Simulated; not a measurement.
# MoSTe/WSe2 (heterobilayer): band edges against the vacuum level

Aim: where the band edges of MoSTe/WSe2 (heterobilayer) lie below the vacuum, level by level.

Main program and level: unnamed code; density functionals and G0W0, plane waves, PAW, Coulomb interaction cut off across the vacuum.

**1. Set-up**

The cell holds 6 atoms: 1 Mo, 1 S, 1 Te, 1 W and 2 Se. Its edges and angles: a = 3.270 Å, b = 3.270 Å, c = 43.900 Å, α = 90.0°, β = 90.0°, γ = 120.0°. Regions: layer 1 (MoSTe), 3 atoms (1 Mo, 1 S and 1 Te); layer 2 (WSe2), 3 atoms (1 W and 2 Se). Vacuum lies along c.

The structure was relaxed with LDA. The runs that relaxed it are not among those shown. Spin-orbit coupling is left out unless a step names it. The Coulomb interaction is cut off across the vacuum.

**2. LDA, 6×6×1 mesh**

Levels along a band path, at the cheap level, show where the edges lie and whether the meshes to come will hold them.

This step: DFT, LDA, plane waves, PAW; PAW set soft_1.

The input, input.yaml:

```yaml
crystal:
  lattice:
    - [3.2699375088, 0.0, 0.0]
    - [-1.6349687544, 2.8318489514, 0.0]
    - [0.0, 0.0, 43.9]
  atoms:
    - { symbol: Mo, position: [0.3333333333, 0.6666666667, 0.4252716979] }
    - { symbol: S, position: [0.6666666667, 0.3333333333, 0.4587684496] }
    - { symbol: Te, position: [0.6666666667, 0.3333333333, 0.3820193645] }
    - { symbol: W, position: [0.3333333333, 0.6666666667, 0.5802566344] }
    - { symbol: Se, position: [0.6666666667, 0.3333333333, 0.6179806355] }
    - { symbol: Se, position: [0.6666666667, 0.3333333333, 0.5424988879] }
  periodic: [true, true, false]
kpoints:
  mp_grid: { grid: [6, 6, 1] }
  band_path:
    path:
      - [0, 0, 0]
      - [0.5, 0, 0]
      - [0.3333333333333, 0.3333333333333, 0]
      - [0, 0, 0]
    npoints: 10
hamiltonian:
  xc: lda
  pseudopotentials: { kind: paw, paw: { folder: soft_1 }, xc_functional: pbe }
scf:
  occupations: { method: fermi_dirac, width: 0.02 }
  n_extra_bands: 6
output:
  eigenvalues: true
  write_density: true
  write_potential: true
  elf: true
  volumetric_format: npy
```

Command:

```
> dft run input.yaml --threads 4 --pin off --max-ram 17510MiB --backend cpu --events-out ev --progress --plain --runs-dir out
```

Numbers of over 12 decimals in the logs are rounded to 6 here.

The log of the run:

```text
scf.n_extra_bands = 6 over 41 filled bands (N_el = 82.0): the run solves 47 bands
Engine: dft, aarch64-unknown-linux-gnu
Pseudopotentials: kind: paw
Pseudopotential: Mo, paw, valence charge 14, recommended cutoff 420 eV (normal), soft_1/Mo.paw
Pseudopotential: S, paw, valence charge 6, recommended cutoff 420 eV (normal), soft_1/S.paw
Pseudopotential: Te, paw, valence charge 16, recommended cutoff 420 eV (normal), soft_1/Te.paw
Pseudopotential: W, paw, valence charge 14, recommended cutoff 420 eV (normal), soft_1/W.paw
Pseudopotential: Se, paw, valence charge 16, recommended cutoff 420 eV (normal), soft_1/Se.paw
Functional definition: SPW92
  exchange = slater_x
  correlation = pw_c
Crystal: 6 atoms, lattice volume = 406.513 Å³
Basis set: ecut = 420 eV, 8091 PW (Γ)
Bands: 47, of which v1, the nominal top of the filled ones, is band 41 counted from 1 (40 counted from 0)
Symmetry: 6 space group operations
Space group: P3m1 (ITA 156), of the structure as read, at distance tolerance 7.4e-5 Å
k-points: 7 of 36 (time reversal used)
Non-local potential: Mo, projectors of the file, l = 0: 3, l = 1: 2, l = 2: 2, l = 3: 1
Non-local potential: S, projectors of the file, l = 0: 2, l = 1: 2, l = 2: 1
Non-local potential: Te, projectors of the file, l = 0: 2, l = 1: 2, l = 2: 2, l = 3: 1
Non-local potential: W, projectors of the file, l = 0: 3, l = 1: 2, l = 2: 2, l = 3: 1
Non-local potential: Se, projectors of the file, l = 0: 2, l = 1: 2, l = 2: 3, l = 3: 1
PAW form: soft (Blöchl's): semilocal exchange-correlation on the pseudo side does not see the compensation charge
PAW frozen core: Mo, regenerated for the run's functional, and the local potential with it (the file was generated under x = pbe(κ = 0.804, μ = 0.219515), c = pbe(β = 0.066725))
PAW frozen core: S, regenerated for the run's functional, and the local potential with it (the file was generated under x = pbe(κ = 0.804, μ = 0.219515), c = pbe(β = 0.066725))
PAW frozen core: Te, regenerated for the run's functional, and the local potential with it (the file was generated under x = pbe(κ = 0.804, μ = 0.219515), c = pbe(β = 0.066725))
PAW frozen core: W, regenerated for the run's functional, and the local potential with it (the file was generated under x = pbe(κ = 0.804, μ = 0.219515), c = pbe(β = 0.066725))
PAW frozen core: Se, regenerated for the run's functional, and the local potential with it (the file was generated under x = pbe(κ = 0.804, μ = 0.219515), c = pbe(β = 0.066725))
PAW one-centre angular grid: Mo, 590 points (default); XC on 64 Gauss nodes
PAW one-centre angular grid: S, 110 points (default); XC on 64 Gauss nodes
PAW one-centre angular grid: Te, 590 points (default); XC on 64 Gauss nodes
PAW one-centre angular grid: W, 590 points (default); XC on 64 Gauss nodes
PAW one-centre angular grid: Se, 590 points (default); XC on 64 Gauss nodes
Initial wavefunctions: pseudopotential atomic-orbital guess
Functional: x = slater, c = lda
SCF iter   1: F=—  HF=-33441.779211 eV  |F-HF|=—  |Δ(HF+E_count)|=         —  Δρ=2.88e-2  dr2=6.18e0  ethr=3.10e-3  ⟨swp⟩=16.4  Hψ=2000  notcnv=0
preconditioner: auto → Resta (q_TF=auto, 2.089 Å⁻¹)  ε∞=2.9  [insulator: Δε(μ)=0.900 eV  Ē_g=7.997 eV  σ=0.020 eV  W_gap=1.00  n_scr=28 (ndim 8)  ℏωp=11.1 eV  f_vac=0.674  D(μ)=0.00/eV (n_scr^D=0)  ε∞_Penn≈2.9  vacuum switching on, ρ_ref=4.6e-3 e/Å³]
SCF iter   2: F=—  HF=-33440.942790 eV  |F-HF|=—  |Δ(HF+E_count)|=   8.36e-1  Δρ=2.31e-2  dr2=5.42e1  ethr=3.10e-3  ⟨swp⟩=4.9  Hψ=891  notcnv=0  defer=7  recentre
preconditioner: auto → LDOS  [metal: Δε(μ)=0.036 eV  Ē_g=7.425 eV  σ=0.020 eV  W_gap=0.36  n_scr=28 (ndim 8)  ℏωp=11.1 eV  f_vac=0.673  D(μ)=15.04/eV (n_scr^D=150)  β→1.0]
SCF iter   3: F=—  HF=-33440.783203 eV  |F-HF|=—  |Δ(HF+E_count)|=   1.60e-1  Δρ=1.78e-2  dr2=2.49e0  ethr=3.10e-3  ⟨swp⟩=4.9  Hψ=703  notcnv=0  defer=8
SCF iter   4: F=—  HF=-33440.740716 eV  |F-HF|=—  |Δ(HF+E_count)|=   4.25e-2  Δρ=1.13e-2  dr2=7.40e0  ethr=3.04e-3  ⟨swp⟩=4.3  Hψ=659  notcnv=0  defer=9  recentre
SCF iter   5: F=—  HF=-33440.254182 eV  |F-HF|=—  |Δ(HF+E_count)|=   4.87e-1  Δρ=2.85e-3  dr2=1.41e-1  ethr=3.04e-3  ⟨swp⟩=3.4  Hψ=597  notcnv=0  defer=9
SCF iter   6: F=—  HF=-33440.369819 eV  |F-HF|=—  |Δ(HF+E_count)|=   1.16e-1  Δρ=7.11e-3  dr2=1.52e0  ethr=1.72e-4  ⟨swp⟩=6.4  Hψ=851  notcnv=0  defer=8
SCF iter   7: F=—  HF=-33440.238497 eV  |F-HF|=—  |Δ(HF+E_count)|=   1.31e-1  Δρ=1.24e-3  dr2=1.02e-1  ethr=1.72e-4  ⟨swp⟩=5.9  Hψ=744  notcnv=0  defer=9
SCF iter   8: F=—  HF=-33440.233639 eV  |F-HF|=—  |Δ(HF+E_count)|=   4.86e-3  Δρ=8.44e-4  dr2=2.40e-2  ethr=1.24e-4  ⟨swp⟩=3.4  Hψ=536  notcnv=0  defer=10
SCF iter   9: F=—  HF=-33440.231781 eV  |F-HF|=—  |Δ(HF+E_count)|=   1.86e-3  Δρ=4.13e-4  dr2=1.37e-2  ethr=2.92e-5  ⟨swp⟩=3.1  Hψ=532  notcnv=0  defer=10
SCF iter  10: F=—  HF=-33440.229850 eV  |F-HF|=—  |Δ(HF+E_count)|=   1.93e-3  Δρ=4.37e-4  dr2=4.69e-3  ethr=1.67e-5  ⟨swp⟩=4.0  Hψ=493  notcnv=0  defer=10
SCF iter  11: F=—  HF=-33440.229123 eV  |F-HF|=—  |Δ(HF+E_count)|=   7.27e-4  Δρ=1.53e-4  dr2=1.02e-3  ethr=5.72e-6  ⟨swp⟩=2.9  Hψ=517  notcnv=0  defer=9
SCF iter  12: F=—  HF=-33440.228854 eV  |F-HF|=—  |Δ(HF+E_count)|=   2.68e-4  Δρ=7.92e-5  dr2=3.71e-5  ethr=1.24e-6  ⟨swp⟩=3.3  Hψ=537  notcnv=0  defer=9
SCF iter  13: F=—  HF=-33440.228634 eV  |F-HF|=—  |Δ(HF+E_count)|=   2.20e-4  Δρ=2.05e-5  dr2=3.03e-6  ethr=4.52e-8  ⟨swp⟩=3.4  Hψ=606  notcnv=0  defer=9
SCF iter  14: F=—  HF=-33440.228635 eV  |F-HF|=—  |Δ(HF+E_count)|=   9.49e-7  Δρ=6.09e-6  dr2=1.79e-7  ethr=3.70e-9  ⟨swp⟩=3.0  Hψ=614  notcnv=0  defer=9
SCF iter  15: F=-33440.228635 eV  HF=-33440.228635 eV  |F-HF|=5.23e-8  |Δ(HF+E_count)|=   5.30e-8  Δρ=2.31e-6  dr2=6.37e-8  ethr=1.22e-10  ⟨swp⟩=17.7  Hψ=1472  notcnv=0
SCF 1 converged in 15 iterations: F = -33440.228635 eV  dr2 = 6.37e-8
[...]
NSCF: frozen V_eff on 31 k-points
WARN: The output density's exchange-correlation potential varies sharply where the density is thin. Do not read a vacuum level from v_tot or v_xc, or from such a field of the output density. On a cell that repeats whose density bears no net charge and no dipole along the vacuum's axis use v_es (v_loc + v_h of the components); under efield.dipole_correction with no amplitude use v_es + v_field, which holds any externa [...]
SCF converged after 15 iterations
Free energy (F): -33440.228635 eV
Harris-Foulkes:  -33440.228635 eV  (|F-HF|=5.23e-8)
Internal energy: -33440.228634 eV  (E = F + TS)
E sigma→0 (E₀):  -33440.228634 eV
Entropy (-TS):   -0.000000 eV (-0.000 meV/atom)
Fermi energy:    -4.433754 eV
--- Per-component energies (eV) ---
  E_band       = -2620.680924
  E_kinetic    = 1353.681044
  E_local      = -434994.409244  (includes V_loc(G=0)·N_el)
  E_nonlocal   = -457.909425
  E_hartree    = 216714.312917
  E_xc         = -823.493653
  E_vxc        = -821.065921  (∫ρ·V_xc dr)
  E_paw        = -20612.955968  (= ΣΔE_a)
  E_vpaw       = -1129.630068  (= ΣTr[D̂ρ^β])
  E_aug_tail   = -0.000495  (compensation charges beyond the density's cutoff)
  E_ewald      = 205374.523564
  E_core_change = 6.022625  (= ΣΔE_core)
  E_smearing   = -0.000000  (= −TS)
  E_closure    = -0.000000  (closes the sum)
  Σ components = -33440.228635   (vs F -33440.228635, Δ=0.00e0)
--- Band table (eV; the first three rows and the last of 7) ---
  k-point 0: bands = [... 37 lower, -5.9368, -5.9368, -5.4940, -4.8112, -2.5661 (-2.5660°), -2.5661 (-2.5660°), -1.6377, -1.6377, ... 2 higher]
  k-point 1: bands = [... 37 lower, -6.4641, -6.0740, -5.5564, -5.1583, -3.2928, -2.8445, -2.5896, -2.4091, ... 2 higher]
  k-point 2: bands = [... 37 lower, -6.2499, -6.0973, -5.9362, -5.9064, -3.9172, -3.3021, -2.5850, -2.3261, ... 2 higher]
  k-point 6: bands = [... 37 lower, -7.5208, -6.9672, -5.6930, -4.7164, -4.0393, -3.1681, -3.0634, -2.2488, ... 2 higher]
  ° read free of the cell's end (the report's vacuum.weakly_bound_levels)
```

It took 11 s on 4 threads of Arm Neoverse V2, shared host; peak memory 0.98 GiB; 44 s of CPU time.

Reading the cycles: dr2 is the Hartree energy of the density residual (eV), the measure of convergence; HF is the Harris–Foulkes estimate of the energy, which meets the free energy F at convergence.

This step gave:

```
filled bands                    : 41
gap                             : 0.5433 eV
valence top at                  : K
conduction bottom at            : k = (0.200, 0.200, 0.000)
least direct gap                : 0.6771 eV
cell height                     : 43.90 Å
thickness between outer atoms   : 10.36 Å
ionisation potential (top face) : 5.382 eV
electron affinity (top face)    : 4.839 eV
```

The gap is indirect, with the least direct gap 0.13 eV higher.

The planar mean of the electrostatic potential energy by height above the sheet's middle:

```csv
height above the sheet's middle (Å),planar mean of the electrostatic potential energy (eV)
-12,-0.666
-11,-0.666
-10,-0.666
-9,-0.667
-8,-0.692
-7,-1.13
-6,-8.78
-5,-14.0
-4,-11.9
-3,-19.7
-2,-13.4
-1,-3.20
0,0.389
1,-3.67
2,-8.25
3,-14.4
4,-15.0
5,-8.42
6,-4.24
7,0.429
8,0.654
9,0.665
10,0.666
11,0.666
12,0.666
```

**3. HSE06, 6×6×1 mesh**

HSE06 mixes in a quarter of exact exchange at short range. Exchange couples all pairs of k points, which makes a full band path dear, so levels are read on the mesh and at chosen points.

This step: DFT, HSE06, plane waves, PAW; PAW set soft_1.

Changes to input.yaml since step 2:

```diff
@@ -17,12 +17,12 @@
     path:
-      - [0, 0, 0]
-      - [0.5, 0, 0]
-      - [0.3333333333333, 0.3333333333333, 0]
-      - [0, 0, 0]
-    npoints: 10
+      - [0.0, 0.0, 0.0]
+      - [0.5, 0.0, 0.0]
+      - [0.3333333333, 0.3333333333, 0.0]
+      - [0.2, 0.2, 0.0]
+    npoints: 1
 hamiltonian:
-  xc: lda
-  pseudopotentials: { kind: paw, paw: { folder: soft_1 }, xc_functional: pbe }
+  xc: hse06
+  pseudopotentials: { kind: paw, paw: { folder: soft_1 } }
 scf:
-  occupations: { method: fermi_dirac, width: 0.02 }
+  occupations: { method: fixed }
   n_extra_bands: 6
@@ -30,5 +30 @@
   eigenvalues: true
-  write_density: true
-  write_potential: true
-  elf: true
-  volumetric_format: npy
```

The log of the run:

```text
[...]
davidson cushion auto → on  (no smearing: the cushion is to keep the highest requested band from converging to the state above it; pin scf.eigensolver.cushion to override)
Crystal: 6 atoms, lattice volume = 406.513 Å³
Basis set: ecut = 420 eV, 8091 PW (Γ)
Bands: 47, of which v1, the nominal top of the filled ones, is band 41 counted from 1 (40 counted from 0)
[... 1 set-up line left out ...]
[...]
k-points: 7 of 36 (time reversal used)
[...]
iter 1 solved again at ethr=7.15e-3 eV; its pass at ethr=1.00e-1 eV (dr2=5.87e0 eV) is discarded
[...]
SCF iter  18: F=-34165.299419 eV  HF=-34165.299426 eV  |F-HF|=6.38e-6  |Δ(HF+E_count)|=   9.76e-6  Δρ=2.93e-5  dr2=8.36e-6  ethr=6.68e-8  ⟨swp⟩=3.6  Hψ=796  notcnv=0
SCF 1 stopped early in 18 iterations: F = -34165.299419 eV  dr2 = 8.36e-6
[...]
NSCF: frozen V_eff on 4 k-points
hybrid SCF converged: 2 outer / 15 inner (+18 warm-up), last move |dexx| = 3.54e-6 eV, tail = 1.37e-7 eV
Stability not checked: this state was not tested for a lower state beside it, because the functional holds exact exchange (a hybrid, or Hartree-Fock), whose exchange loop this test does not read (fock_operator; see scf.lower_state_search)
Free energy (F): -34176.206112 eV
Frozen-core exchange: fock
[...]
Internal energy: -34176.206112 eV  (E = F + TS)
E sigma→0 (E₀):  -34176.206112 eV
Fermi energy:    -4.709486 eV
[...]
--- Band table (eV; the first three rows and the last of 7) ---
  k-point 0: bands = [... 37 lower, -6.1229, -6.1229, -5.6476, -4.8936, -2.0471, -2.0471, -1.2875, -0.9700, ... 2 higher]
  k-point 1: bands = [... 37 lower, -6.7758, -6.3578, -5.7895, -5.2818, -2.8474, -2.2648, -2.1043, -1.7952, ... 2 higher]
  k-point 2: bands = [... 37 lower, -6.5791, -6.3958, -6.1820, -6.1467, -3.5344, -2.8952, -1.9649, -1.7134, ... 2 higher]
  k-point 6: bands = [... 37 lower, -8.0440, -7.3923, -5.8489, -4.7095, -3.6965, -2.7228, -2.5656, -1.6896, ... 2 higher]
  the weakly bound empty levels are not read free of the cell's end (exact_exchange)
```

Elapsed: 2.3 min, on 4 threads; peak memory 7.9 GiB; 8.8 min of CPU time.

Numbers from this step:

- gap: 0.8655 eV
- valence top at: K
- conduction bottom at: k = (0.200, 0.200, 0.000)
- least direct gap: 1.013 eV
- cell height: 43.90 Å
- thickness between outer atoms: 10.36 Å
- ionisation potential (top face): 5.481 eV
- electron affinity (top face): 4.616 eV
- exact-exchange fraction: 0.25

The gap stands +0.32 eV against LDA.

**4. G0W0@LDA, 283 bands, 6×6×1 mesh**

Now the one-shot GW correction: screening in the RPA, then the self-energy of the levels asked for. This step takes PAW set soft_1 files.

This step: G0W0 on LDA, plane waves, PAW; PAW set soft_1.

Changes to input.yaml since step 3:

```diff
@@ -15,16 +15,12 @@
   mp_grid: { grid: [6, 6, 1] }
-  band_path:
-    path:
-      - [0.0, 0.0, 0.0]
-      - [0.5, 0.0, 0.0]
-      - [0.3333333333, 0.3333333333, 0.0]
-      - [0.2, 0.2, 0.0]
-    npoints: 1
 hamiltonian:
-  xc: hse06
-  pseudopotentials: { kind: paw, paw: { folder: soft_1 } }
+  xc: lda
+  pseudopotentials: { kind: paw, paw: { folder: soft_1 }, xc_functional: pbe }
 scf:
   occupations: { method: fixed }
-  n_extra_bands: 6
-output:
-  eigenvalues: true
+gw:
+  n_empty_bands: 242
+  ecut_chi: 41
+  qp_bands: [v2, c2]
+  qp_kpoints: band_edges
+  screening: { model: contour_deformation }
```

The log of the run:

```text
[...]
Crystal: 6 atoms, lattice volume = 406.513 Å³
Basis set: ecut = 420 eV, 8091 PW (Γ)
Bands: 50, of which v1, the nominal top of the filled ones, is band 41 counted from 1 (40 counted from 0)
[... 1 set-up line left out ...]
[...]
k-points: 7 of 36 (time reversal used)
[...]
1    43     -2.8444   -13.2951    -3.7888   -18.1210  0.7352    -1.7662    -1.8074  root
[...]
6    40     -5.6929   -18.3593     0.7497   -18.1926  0.7256    -5.1162    -5.1099  root
     6    41     -4.7164   -18.5472     0.7895   -18.2410  0.7431    -4.2369    -4.2331  root
     6    42     -4.0392   -15.6004    -3.5682   -20.3256  0.7192    -2.8302    -2.8822  root
     6    43     -3.1680   -13.3156    -3.7357   -18.0792  0.7298    -2.0988    -2.1401  root
[key lines of the parts left out:]
SCF converged after 18 iterations
Free energy (F): -33440.228635 eV
Fermi energy:    -4.716399 eV
```

Elapsed: 1.8 min, on 4 threads; peak memory 2.8 GiB; 7 min of CPU time.

Numbers from this step:

* bands summed: 283
* plane waves in the screening matrix: 243
* G0W0 gap on the mesh: 1.120 eV
* k of the valence top: 0.3333, 0.3333, 0
* k of the conduction bottom: 0.1667, 0.1667, 0
* starting gap on the mesh: 0.5874 eV
* least direct G0W0 gap on the computed points: 1.351 eV

The gap on the mesh goes from 0.59 eV to 1.12 eV, a correction of +0.53 eV. Between the two edge states, bare exchange in place of the xc potential would open the gap by 4.53 eV, and correlation takes back 4.00 eV. The start differs from the 0.54 eV found before because this mesh misses an edge.

**5. G0W0@LDA, 640 bands, 6×6×1 mesh**

Another rung: the empty bands reach about as high as the screening cutoff, so the two stay in balance.

Changes to input.yaml since step 4:

```diff
@@ -20,5 +20,6 @@
   occupations: { method: fixed }
+  convergence: { dr2_threshold: 1.0e-10 }
 gw:
-  n_empty_bands: 242
-  ecut_chi: 41
+  n_empty_bands: 599
+  ecut_chi: 75.0
   qp_bands: [v2, c2]
```

The log of the run:

```text
[...]
Crystal: 6 atoms, lattice volume = 406.513 Å³
Basis set: ecut = 420 eV, 8091 PW (Γ)
Bands: 50, of which v1, the nominal top of the filled ones, is band 41 counted from 1 (40 counted from 0)
[... 1 set-up line left out ...]
[...]
k-points: 7 of 36 (time reversal used)
[...]
1    43     -2.8445   -13.2952    -4.0854   -18.1211  0.7278    -2.0854    -2.1040  root
[...]
6    40     -5.6930   -18.3593     0.4400   -18.1926  0.7193    -5.4211    -5.4197  root
     6    41     -4.7165   -18.5472     0.4762   -18.2410  0.7368    -4.5470    -4.5465  root
     6    42     -4.0393   -15.6003    -3.8933   -20.3256  0.7110    -3.1832    -3.2074  root
     6    43     -3.1681   -13.3156    -4.0190   -18.0792  0.7222    -2.4043    -2.4236  root
[key lines of the parts left out:]
SCF converged after 22 iterations
Free energy (F): -33440.228635 eV
Fermi energy:    -4.716458 eV
```

It took 11 min on 4 threads; peak memory 7.4 GiB.

This step gave:

- bands summed: 640
- plane waves in the screening matrix: 565
- G0W0 gap on the mesh: 1.139 eV
- k of the valence top: 0.3333, 0.3333, 0
- k of the conduction bottom: 0.1667, 0.1667, 0
- starting gap on the mesh: 0.5873 eV
- least direct G0W0 gap on the computed points: 1.339 eV

Against the run with 6×6×1 mesh, 242 empty bands, screening to 41 eV, PAW set soft_1 files, the gap moves by +0.019 eV.

**6. Edges on one scale**

Energies in eV below the vacuum level of the top face. Times are wall times on 4 threads of Arm Neoverse V2, shared host, good to a factor of about two.

```
              level   mesh  ionisation potential  electron affinity  difference     time
                LDA  6×6×1                  5.38               4.84        0.54     11 s
              HSE06  6×6×1                  5.48               4.62        0.87  2.3 min
G0W0@LDA, 283 bands  6×6×1                  4.90               3.78        1.12  1.8 min
G0W0@LDA, 640 bands  6×6×1                  5.21               4.07        1.14   11 min
```

**7. Summary of results**

```yaml
lda: IP 5.38 eV, EA 4.84 eV
hse06: IP 5.48 eV, EA 4.62 eV
g0w0_lda_640_bands_short_of_the_band_limit: IP 5.21 eV, EA 4.07 eV
estimated_g0w0_limit: IP 5.46 eV, EA 4.31 eV
known_limits: not at the basis limit; coarse mesh for a sheet; no spin-orbit coupling
```

From 283 to 640 bands the ionisation potential grows by +0.31 eV while the gap changes by +0.02 eV. A line in one over the bands estimates limits of 5.46 eV and 4.31 eV. The sheet has a dipole: the vacuum levels of its two faces differ (by 1.33 eV in one of the runs), so the bottom face's values shift. The 6×6×1 mesh misses a band edge: over a band path and the mesh of a run apart the LDA gap is 0.54 eV, so the G0W0 gap over the zone may lie about 0.04 eV below its value on the mesh. Absolute G0W0 levels, the valence edge above all, usually converge more slowly with bands than the gap, and all values hold for this one mesh. The mesh in the plane is coarse for a sheet; gap and any exciton binding can still move on denser ones. The many-body steps are scalar-relativistic: spin-orbit coupling is not in them.

[Paths, hosts, dates, memory and timing lines, banners, echoed tables and standing remarks are left out of the program output.]

[Logs are printed without paths, hosts, clocks, repeated set-up lines and the standing remarks that a program may print on its own settings, such as how far it seeks lower states.]

[Runs of the session that timed out or met a known fault of the program may be left out.]

[Cells called generated may have been cut or substituted from an entry of the Crystallography Open Database or the Materials Project.]

[Hosts, paths, dates, database ids (printed as entryN), source tags and the programs' standing remarks are cut or masked in the printed files.]
